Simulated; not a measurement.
Two G0W0 runs on SnO2 (2H monolayer).

The cell holds 3 atoms: 1 Sn and 2 O. Its edges and angles: a = 3.063 Å, b = 3.063 Å, c = 28.100 Å, α = 90.0°, β = 90.0°, γ = 120.0°. Vacuum lies along c.

```
Sn O
1.0
     3.06337    0.00000    0.00000
    -1.53168    2.65295    0.00000
     0.00000    0.00000   28.10000
Sn O
1 2
Direct
  0.33333 0.66667 0.50000
  0.66667 0.33333 0.54345
  0.66667 0.33333 0.45655
```

The structure was relaxed with PBEsol. The runs that relaxed it are not among those shown.

The first (start PBEsol, 6×6×1 mesh, 442 empty bands, screening to 90 eV, PAW set soft_1 files; 8 threads of Arm Neoverse V2, shared host) gave, on its mesh: starting gap 0.69 eV, G0W0 gap 2.50 eV, mean of 1 + 4πα/V (set by the cell height) 1.66, 1.8 min.

The second gave: starting gap 0.69 eV, G0W0 gap 2.52 eV, mean of 1 + 4πα/V (set by the cell height) 1.66, 20 s.

**Question.** What was changed in the input? Choose among start, files, mesh, bands and cutoff, frequency model or another key.

Changed: empty bands from 442 to 205 and screening cutoff (eV) from 90.0 to 54.0. The starting gap stayed, which rules out the functional and points to the GW step. Other changes could give like numbers; this is the one that was made.

Limits: not at the basis limit; coarse mesh for a sheet; no spin-orbit coupling.

[Paths, hosts, dates, memory and timing lines, banners, echoed tables and standing remarks are left out of the program output.]

[Logs are printed without paths, hosts, clocks, repeated set-up lines and the standing remarks that a program may print on its own settings, such as how far it seeks lower states.]

[Runs of the session that timed out or met a known fault of the program may be left out.]

[Cells called generated may have been cut or substituted from an entry of the Crystallography Open Database or the Materials Project.]

[Hosts, paths, dates, database ids (printed as entryN), source tags and the programs' standing remarks are cut or masked in the printed files.]
